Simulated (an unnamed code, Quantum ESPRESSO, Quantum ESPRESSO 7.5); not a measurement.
# honeycomb BAs, 1 layer: capacitance across a vacuum gap

How does the Fermi level of honeycomb BAs, 1 layer move as charge is added against a counter-electrode?

Program: Quantum ESPRESSO 7.5. Level of theory: plane-wave DFT, PBE, GBRV ultrasoft pseudopotentials (geometry by the unnamed code with PAW datasets; geometry under PBE). Results are calculated unless marked as measured.

## Step 1: Set-up

The cell holds 2 atoms: 1 As and 1 B. Its edges and angles: a = 3.390 Å, b = 3.390 Å, c = 16.000 Å, α = 90.0°, β = 90.0°, γ = 120.0°. It derives from BAs. Vacuum lies along c.

This sheet is a model structure: its symmetry is held, and its stability is not tested here.

## Step 2: Relaxation with the unnamed code

The geometry comes first, from a plane-wave PAW code, so that the later runs on this slab share one structure.

Contents of input.yaml:

```yaml
crystal:
  lattice:
    - [3.39, 0.0, 0.0]
    - [-1.695, 2.9358261188, 0.0]
    - [0.0, 0.0, 16.0]
  atoms:
    - { symbol: As, position: [0.6666666667, 0.3333333333, 0.5] }
    - { symbol: B, position: [0.3333333333, 0.6666666667, 0.5] }
kpoints:
  mp_grid: { grid: [12, 12, 1] }
hamiltonian:
  xc: pbe
scf:
  occupations: { method: fermi_dirac, width: 0.05 }
  convergence: { dr2_threshold: 1.0e-08 }
efield:
  axis: 3
  dipole_correction: true
  ramp_position: 0.97
  ramp_width: 0.04
relax:
  f_tol: 0.01
  cell: { fix: [c, alpha, beta] }
output:
  write_potential: true
  write_density: true
  volumetric_format: npy
```

The run is started by

```console
$ dft run input.yaml --threads 4 --pin off --max-ram 8192MiB --backend cpu --events-out ev --progress --plain --runs-dir out
```

Numbers of over 12 decimals in the logs are rounded to 6 here.

Log:

```text
Warning: relax.cell: scf.convergence.dr2_threshold = 1e-8 eV is looser than the 2e-10 eV advised for a relaxation that steers and ends on the stress (1e-10 eV for each atom of the cell: 2). What an SCF threshold leaves in a stress goes as its square root, and in the free energy as the threshold itself, and one threshold admits the most on a small cell: [figures from the program's tests cut] Set scf.convergence.dr2_threshold to 2e-10 eV or tighter. The threshold is an SCF's pass mark: one that does not reach it within its budget of iterations ends unconverged, or closes short of it on a stop that the run arms, and scf.convergence.dr2_threshold's page says what that costs each kind of run
Engine: dft, aarch64-unknown-linux-gnu
Pseudopotentials: kind: paw
Pseudopotential: As, paw, valence charge 15, recommended cutoff 420 eV (normal), As.paw
Pseudopotential: B, paw, valence charge 3, recommended cutoff 420 eV (normal), B.paw
Functional definition: PBE
  parameter kappa = 0.804
  parameter beta = 0.066725
  exchange = pbe_x(kappa = kappa, mu = beta*pi^2/3)
  correlation = pbe_c(beta = beta)
Crystal: 2 atoms, lattice volume = 159.239 Å³
Basis set: ecut = 420 eV, 3149 PW (Γ), exchange–correlation on 48×48×216 points (8 copies of the dense FFT grid, shifted against one another)
Bands: 13, of which v1, the nominal top of the filled ones, is band 9 counted from 1 (8 counted from 0)
Symmetry: 6 space group operations
k-points: 19 of 144 (time reversal used)
Non-local potential: As, projectors of the file, l = 0: 2, l = 1: 2, l = 2: 3, l = 3: 1
Non-local potential: B, projectors of the file, l = 0: 2, l = 1: 2, l = 2: 1
PAW form: soft (Blöchl's): semilocal exchange-correlation on the pseudo side does not see the compensation charge
PAW one-centre angular grid: As, 590 points (default); XC on 64 Gauss nodes
PAW one-centre angular grid: B, 110 points (default); XC on 64 Gauss nodes
Initial density: superposition of atomic densities (neutral atoms: chi_scale 0, normalization atom), corrected by the library's trained network
Initial wavefunctions: pseudopotential atomic-orbital guess
Functional: x = pbe(κ = 0.804, μ = 0.219515), c = pbe(β = 0.066725)
SCF iter   1: F=—  HF=-5011.340226 eV  |F-HF|=—  |Δ(HF+E_count)|=         —  Δρ=1.32e-3  dr2=2.76e-3  ethr=1.77e-3  p=-0.000 e·Å  D=-4.46e-4 V/Å  ΔV_dip=0.01 eV  dr2_dipole=2.17e-7  V_vac-E_F(+/−)=4.54/4.53 eV  ⟨swp⟩=6.3  Hψ=1533  notcnv=0
efield: sawtooth ramp at fractional position 0.9700 (set: `efield.ramp_position`, or a place that a band, a saddle search or an elastic batch's reference lends), width 0.0400; the density the first Hamiltonian is built on has a dipole p = -0.000 e·Å; the dipole correction subtracts the counter field D = -4.46e-4 V/Å, which shifts the + side's vacuum level by +0.01 eV against the − side's; the planar-averaged density in the ramp window peaks in size at 4.4e-5 e/Å³
preconditioner: auto → none  [insulator: Δε(μ)=0.729 eV  Ē_g=10.916 eV  σ=0.050 eV  W_gap=1.00  n_scr=8 (ndim 8)  ℏωp=8.3 eV  f_vac=0.734  D(μ)=0.00/eV (n_scr^D=0)  ε∞_Penn≈1.6]
SCF iter   2: F=—  HF=-5011.342283 eV  |F-HF|=—  |Δ(HF+E_count)|=   2.06e-3  Δρ=4.97e-4  dr2=3.46e-4  ethr=1.53e-5  p=-0.000 e·Å  D=-9.47e-5 V/Å  ΔV_dip=0.00 eV  dr2_dipole=7.33e-9  V_vac-E_F(+/−)=4.53/4.53 eV  ⟨swp⟩=2.0  Hψ=528  notcnv=0
SCF iter   3: F=—  HF=-5011.342869 eV  |F-HF|=—  |Δ(HF+E_count)|=   5.86e-4  Δρ=2.55e-4  dr2=8.33e-5  ethr=1.92e-6  p=-0.000 e·Å  D=-1.58e-4 V/Å  ΔV_dip=0.00 eV  dr2_dipole=6.01e-8  V_vac-E_F(+/−)=4.54/4.53 eV  ⟨swp⟩=2.0  Hψ=379  notcnv=0
SCF iter   4: F=—  HF=-5011.343045 eV  |F-HF|=—  |Δ(HF+E_count)|=   1.76e-4  Δρ=2.43e-5  dr2=1.32e-6  ethr=4.63e-7  p=0.000 e·Å  D=1.47e-4 V/Å  ΔV_dip=-0.00 eV  dr2_dipole=1.41e-7  V_vac-E_F(+/−)=4.53/4.54 eV  ⟨swp⟩=2.0  Hψ=391  notcnv=0
SCF iter   5: F=—  HF=-5011.343046 eV  |F-HF|=—  |Δ(HF+E_count)|=   9.51e-7  Δρ=1.32e-5  dr2=3.96e-7  ethr=7.35e-9  p=-0.000 e·Å  D=-8.96e-5 V/Å  ΔV_dip=0.00 eV  dr2_dipole=5.65e-8  V_vac-E_F(+/−)=4.54/4.53 eV  ⟨swp⟩=2.4  Hψ=413  notcnv=0
SCF iter   6: F=—  HF=-5011.343046 eV  |F-HF|=—  |Δ(HF+E_count)|=   1.02e-7  Δρ=6.07e-6  dr2=1.35e-7  ethr=2.20e-9  p=0.000 e·Å  D=6.00e-5 V/Å  ΔV_dip=-0.00 eV  dr2_dipole=2.39e-8  V_vac-E_F(+/−)=4.54/4.54 eV  ⟨swp⟩=3.0  Hψ=433  notcnv=0
SCF iter   7: F=—  HF=-5011.343046 eV  |F-HF|=—  |Δ(HF+E_count)|=   4.49e-9  Δρ=2.56e-6  dr2=2.13e-8  ethr=7.52e-10  p=0.000 e·Å  D=2.34e-5 V/Å  ΔV_dip=-0.00 eV  dr2_dipole=3.55e-9  V_vac-E_F(+/−)=4.54/4.54 eV  ⟨swp⟩=2.0  Hψ=281  notcnv=0
SCF iter   8: F=-5011.343046 eV  HF=-5011.343046 eV  |F-HF|=4.95e-10  |Δ(HF+E_count)|=   3.52e-9  Δρ=8.33e-7  dr2=1.50e-9  ethr=5.56e-11  p=0.000 e·Å  D=5.21e-6 V/Å  ΔV_dip=-0.00 eV  dr2_dipole=1.70e-10  V_vac-E_F(+/−)=4.54/4.54 eV  ⟨swp⟩=8.3  Hψ=1219  notcnv=0
SCF 1 converged in 8 iterations: F = -5011.343046 eV  dr2 = 1.50e-9
  greatest PAW one-centre occupation: 0.999 electrons in one spin orbital (limit 2), on the As atom at site 0 (counted from 0), in its partial waves of l = 2
relax step   1: F+E_penalty+E_count = -5011.34304615 eV  Δ(F+E_penalty+E_count) = +0.000e0 eV  max|allowed force component| = 6.318e-6 eV/Å  Δτ_max = 0.0000 Å  P = -0.114 GPa  Ω = 159.239 Å³  fix = [c, alpha, beta]  reactions: c +0.000 GPa  (8 SCF iters, accepted)
Crystal: 2 atoms, lattice volume = 158.919 Å³
Initial density: handed on by an earlier stage of this run
Initial wavefunctions: those handed on with the density
iter 1 solved again at ethr=5.21e-7 eV; its pass at ethr=3.10e-3 eV (dr2=9.39e-5 eV) is discarded
SCF iter   1: F=—  HF=-5011.343352 eV  |F-HF|=—  |Δ(HF+E_count)|=         —  Δρ=1.89e-4  dr2=9.75e-5  ethr=5.21e-7  p=0.000 e·Å  D=5.21e-6 V/Å  ΔV_dip=-0.00 eV  dr2_dipole=1.78e-10  V_vac-E_F(+/−)=4.54/4.54 eV  ⟨swp⟩=2.3  Hψ=1612  notcnv=0
efield: sawtooth ramp at fractional position 0.9700 (set: `efield.ramp_position`, or a place that a band, a saddle search or an elastic batch's reference lends), width 0.0400; the density the first Hamiltonian is built on has a dipole p = 0.000 e·Å; the dipole correction subtracts the counter field D = 5.21e-6 V/Å, which shifts the + side's vacuum level by -0.00 eV against the − side's; the planar-averaged density in the ramp window peaks in size at 3.3e-7 e/Å³
preconditioner: auto → none  [insulator: Δε(μ)=0.753 eV  Ē_g=10.974 eV  σ=0.050 eV  W_gap=1.00  n_scr=8 (ndim 8)  ℏωp=8.3 eV  f_vac=0.730  D(μ)=0.00/eV (n_scr^D=0)  ε∞_Penn≈1.6]
[...]
SCF 2 converged in 5 iterations: F = -5011.343323 eV  dr2 = 3.23e-9
relax step   2: F+E_penalty+E_count = -5011.34332261 eV  Δ(F+E_penalty+E_count) = -2.765e-4 eV  max|allowed force component| = 6.660e-6 eV/Å  Δτ_max = 0.0000 Å  P = -0.047 GPa  Ω = 158.919 Å³  energy of the carried Pulay correction = +3.509e-5 eV  fix = [c, alpha, beta]  reactions: c +0.000 GPa  (5 SCF iters, accepted)
Crystal: 2 atoms, lattice volume = 158.693 Å³
iter 1 solved again at ethr=2.59e-7 eV; its pass at ethr=3.10e-3 eV (dr2=4.66e-5 eV) is discarded
SCF iter   1: F=—  HF=-5011.343410 eV  |F-HF|=—  |Δ(HF+E_count)|=         —  Δρ=1.33e-4  dr2=4.84e-5  ethr=2.59e-7  p=0.000 e·Å  D=6.84e-6 V/Å  ΔV_dip=-0.00 eV  dr2_dipole=3.23e-10  V_vac-E_F(+/−)=4.54/4.54 eV  ⟨swp⟩=2.2  Hψ=1610  notcnv=0
efield: sawtooth ramp at fractional position 0.9700 (set: `efield.ramp_position`, or a place that a band, a saddle search or an elastic batch's reference lends), width 0.0400; the density the first Hamiltonian is built on has a dipole p = 0.000 e·Å; the dipole correction subtracts the counter field D = 6.84e-6 V/Å, which shifts the + side's vacuum level by -0.00 eV against the − side's; the planar-averaged density in the ramp window peaks in size at 3.2e-7 e/Å³
preconditioner: auto → none  [insulator: Δε(μ)=0.754 eV  Ē_g=10.981 eV  σ=0.050 eV  W_gap=1.00  n_scr=8 (ndim 8)  ℏωp=8.3 eV  f_vac=0.730  D(μ)=0.00/eV (n_scr^D=0)  ε∞_Penn≈1.6]
SCF iter   2: F=—  HF=-5011.343398 eV  |F-HF|=—  |Δ(HF+E_count)|=   1.20e-5  Δρ=4.93e-5  dr2=5.00e-6  ethr=2.59e-7  p=-0.000 e·Å  D=-6.73e-6 V/Å  ΔV_dip=0.00 eV  dr2_dipole=2.97e-10  V_vac-E_F(+/−)=4.53/4.53 eV  ⟨swp⟩=2.0  Hψ=318  notcnv=0
SCF iter   3: F=—  HF=-5011.343397 eV  |F-HF|=—  |Δ(HF+E_count)|=   1.16e-6  Δρ=1.45e-5  dr2=2.93e-7  ethr=2.78e-8  p=0.000 e·Å  D=3.50e-6 V/Å  ΔV_dip=-0.00 eV  dr2_dipole=8.34e-11  V_vac-E_F(+/−)=4.53/4.53 eV  ⟨swp⟩=2.0  Hψ=319  notcnv=0
SCF iter   4: F=—  HF=-5011.343397 eV  |F-HF|=—  |Δ(HF+E_count)|=   3.74e-8  Δρ=4.38e-6  dr2=2.08e-8  ethr=1.63e-9  p=-0.000 e·Å  D=-5.76e-6 V/Å  ΔV_dip=0.00 eV  dr2_dipole=2.21e-10  V_vac-E_F(+/−)=4.53/4.53 eV  ⟨swp⟩=2.1  Hψ=322  notcnv=0
SCF iter   5: F=-5011.343397 eV  HF=-5011.343397 eV  |F-HF|=2.25e-9  |Δ(HF+E_count)|=   5.68e-9  Δρ=1.11e-6  dr2=3.68e-9  ethr=5.56e-11  p=0.000 e·Å  D=9.23e-6 V/Å  ΔV_dip=-0.00 eV  dr2_dipole=5.77e-10  V_vac-E_F(+/−)=4.53/4.53 eV  ⟨swp⟩=8.5  Hψ=1323  notcnv=0
SCF 3 converged in 5 iterations: F = -5011.343397 eV  dr2 = 3.68e-9
relax step   3: F+E_penalty+E_count = -5011.34339669 eV  Δ(F+E_penalty+E_count) = -7.408e-5 eV  max|allowed force component| = 6.225e-6 eV/Å  Δτ_max = 0.0000 Å  P = +0.000 GPa  Ω = 158.693 Å³  energy of the carried Pulay correction = +5.980e-5 eV  fix = [c, alpha, beta]  reactions: c +0.000 GPa  (5 SCF iters, accepted)
Initial wavefunctions: pseudopotential atomic-orbital guess (no wavefunctions were taken with the density)
iter 1 solved again at ethr=5.34e-8 eV; its pass at ethr=3.10e-3 eV (dr2=9.61e-6 eV) is discarded
SCF iter   1: F=—  HF=-5011.343341 eV  |F-HF|=—  |Δ(HF+E_count)|=         —  Δρ=2.72e-6  dr2=5.08e-9  ethr=5.34e-8  p=0.000 e·Å  D=9.23e-6 V/Å  ΔV_dip=-0.00 eV  dr2_dipole=5.78e-10  V_vac-E_F(+/−)=4.53/4.53 eV  ⟨swp⟩=4.2  Hψ=2307  notcnv=0
efield: sawtooth ramp at fractional position 0.9700 (set: `efield.ramp_position`, or a place that a band, a saddle search or an elastic batch's reference lends), width 0.0400; the density the first Hamiltonian is built on has a dipole p = 0.000 e·Å; the dipole correction subtracts the counter field D = 9.23e-6 V/Å, which shifts the + side's vacuum level by -0.00 eV against the − side's; the planar-averaged density in the ramp window peaks in size at 3.2e-7 e/Å³
preconditioner: auto → none  [insulator: Δε(μ)=0.758 eV  Ē_g=10.978 eV  σ=0.050 eV  W_gap=1.00  n_scr=8 (ndim 8)  ℏωp=8.3 eV  f_vac=0.730  D(μ)=0.00/eV (n_scr^D=0)  ε∞_Penn≈1.6]
SCF iter   2: F=-5011.343343 eV  HF=-5011.343343 eV  |F-HF|=4.03e-10  |Δ(HF+E_count)|=   2.47e-6  Δρ=1.44e-6  dr2=3.19e-9  ethr=2.82e-11  p=-0.000 e·Å  D=-8.93e-6 V/Å  ΔV_dip=0.00 eV  dr2_dipole=5.32e-10  V_vac-E_F(+/−)=4.53/4.53 eV  ⟨swp⟩=11.8  Hψ=1774  notcnv=0
SCF 4 converged in 2 iterations: F = -5011.343343 eV  dr2 = 3.19e-9
relax step   4: F+E_penalty+E_count = -5011.34334337 eV  Δ(F+E_penalty+E_count) = +5.332e-5 eV  max|allowed force component| = 1.750e-5 eV/Å  Δτ_max = 0.0000 Å  P = +0.000 GPa  Ω = 158.693 Å³  fix = [c, alpha, beta]  reactions: c +0.000 GPa  stress off target by 2.19e-5 GPa on what of the cell is left free  SCF on the basis re-selected at this cell (its energy is not comparable with the rows above)  (2 SCF iters)
basis re-selected at this cell: Δ(F+E_penalty+E_count) = +5.332e-5 eV, ΔP = -0.000 GPa vs the last step (what re-selecting the basis moved, of the pressure what is left beyond the Pulay correction that the steps carried, after the strain that the cell walked since its last selection, with what the two solves' SCF thresholds leave and, on support functions, any second-order correction that the steps lacked; it is no m [...]
SCF converged after 2 iterations
Free energy (F): -5011.343343 eV
Harris-Foulkes:  -5011.343343 eV  (|F-HF|=4.03e-10)
Internal energy: -5011.343331 eV  (E = F + TS)
E sigma→0 (E₀):  -5011.343337 eV
Entropy (-TS):   -0.000012 eV (-0.006 meV/atom)
Fermi energy:    -1.832740 eV
Dipole field:    D = 0.000026 V/Å  (p = 0.000023 e·Å, saw-weighted, corrected)
Work function:   Φ+ = 4.5291 eV   Φ− = 4.5295 eV
Levels:          The Fermi level and band energies are counted from a zero that moves with the ramp; work functions are not
--- Per-component energies (eV) ---
  E_band       = -443.256293
  E_kinetic    = 149.268645
  E_local      = -8005.179236  (includes V_loc(G=0)·N_el)
  E_nonlocal   = -657.571307
  E_hartree    = 3979.138450
  E_xc         = -109.689194
  E_vxc        = -115.216509  (∫ρ·V_xc dr)
  E_paw        = -1915.168343  (= ΣΔE_a)
  E_vpaw       = 227.164274  (= ΣTr[D̂ρ^β])
  E_aug_tail   = 0.000004  (compensation charges beyond the density's cutoff)
  E_efield     = 0.000000  (sawtooth field / dipole correction)
  E_vefield    = -0.000075  (∫n·V_field dr)
  E_ewald      = 1547.857649
  E_smearing   = -0.000012  (= −TS)
  E_closure    = -0.000000  (closes the sum)
  Σ components = -5011.343343   (vs F -5011.343343, Δ=0.00e0)
--- Forces (eV/Å), atoms counted from 1 ---
  atom   1  As     0.00000000     0.00000000    -0.00000434
  atom   2  B      0.00000000    -0.00000000    -0.00003934
  max |Σ_I F_I| component: 4.37e-5 eV/Å
--- Stress (GPa, compression-positive) ---
       -0.000022       0.000000       0.000000
        0.000000      -0.000022       0.000000
        0.000000       0.000000       0.000233
  P = ⅓ Tr σ = 0.0001 GPa (0.001 kbar)
--- Band table (eV; the first three rows and the last of 19) ---
  k-point 0: bands = [... 5 lower, -16.0320, -6.1285, -3.7456, -3.7456, 1.3912, 1.5821, 2.5162, 2.6078]
  k-point 1: bands = [... 5 lower, -15.9361, -6.0198, -4.3802, -3.9551, 1.5227, 1.7334, 2.6324, 2.8658]
  k-point 2: bands = [... 5 lower, -15.6517, -5.7574, -5.6968, -4.4408, 1.4348, 1.9119, 2.9674, 3.4925]
  k-point 18: bands = [... 5 lower, -13.1465, -10.1005, -8.1925, -2.2120, -1.4535, 4.2086, 4.3949, 6.2671]
--- Relaxed structure (3 steps of the walk, 3 accepted, 1 SCFs on fresh bases) ---
  F+E_penalty+E_count = -5011.34334337 eV   max|allowed force component| = 1.750e-5 eV/Å   (the final SCF, on the basis selected at the relaxed cell)
  cell:  # Å, volume = 158.6931 Å³
    - [3.384183, -4.305783123402639e-19, 0]
    - [-1.692091, 2.930788, 0]
    - [0, 0, 16.0]
  atoms:
    - { symbol: As, position: [0.666667, 0.333333, 0.500000] }
    - { symbol: B, position: [0.333333, 0.666667, 0.500000] }
```

Wall time 3.9 s (4 threads of Arm Neoverse V1, shared host); peak memory 0.41 GiB; 14 s of CPU time.

Relaxation path:

```csv
step,energy less that of the first step (eV),largest force component (eV/Å),pressure (GPa),volume (Å³)
1,0.0000,0.0000,-0.11,159.24
2,-0.0003,0.0000,-0.05,158.92
3,-0.0004,0.0000,0.00,158.69
4*,-0.0003,0.0000,0.00,158.69
```

Relaxation steps marked * repeat the geometry before them on a plane-wave basis chosen anew for their cell, so energy and pressure can jump there.

Forces are held to the 6 operations that the run works with; a distortion that breaks them can't arise in this run.

```csv
cell as run,before,after,change
a (Å),3.390,3.384,-0.2 %
b (Å),3.390,3.384,-0.2 %
```

The relaxed structure:

```xyz
2
Lattice="3.3842 0.0000 0.0000 -1.6921 2.9308 0.0000 0.0000 0.0000 16.0000" Properties=species:S:1:pos:R:3
As    1.6921    0.9769    8.0000
B     0.0000    1.9539    8.0000
```

Numbers from this step:

| Property | Result |
| --- | --- |
| free energy | -5011.3433 eV |
| Fermi energy | -1.833 eV |
| gap by band count | 0.7585 eV |
| symmetry operations | 6 |
| dipole along the normal | 2.27e-5 e·Å |
| vacuum level at the upper face over a Fermi level inside the gap | 4.529 eV |
| vacuum level at the lower face over a Fermi level inside the gap | 4.529 eV |

(Part 1 of 5 ends here.)

[Logs are printed without paths, hosts, clocks, repeated set-up lines and the standing remarks that a program may print on its own settings, such as how far it seeks lower states.]

[Hosts, paths, dates, database ids (printed as entryN), source tags and the programs' standing remarks are cut or masked in the printed files.]

[Maps of the electrostatic potential energy from the unnamed code leave out the sawtooth potential of an applied field or a dipole correction, so their vacuum need not be flat; planar profiles and work functions include it.]
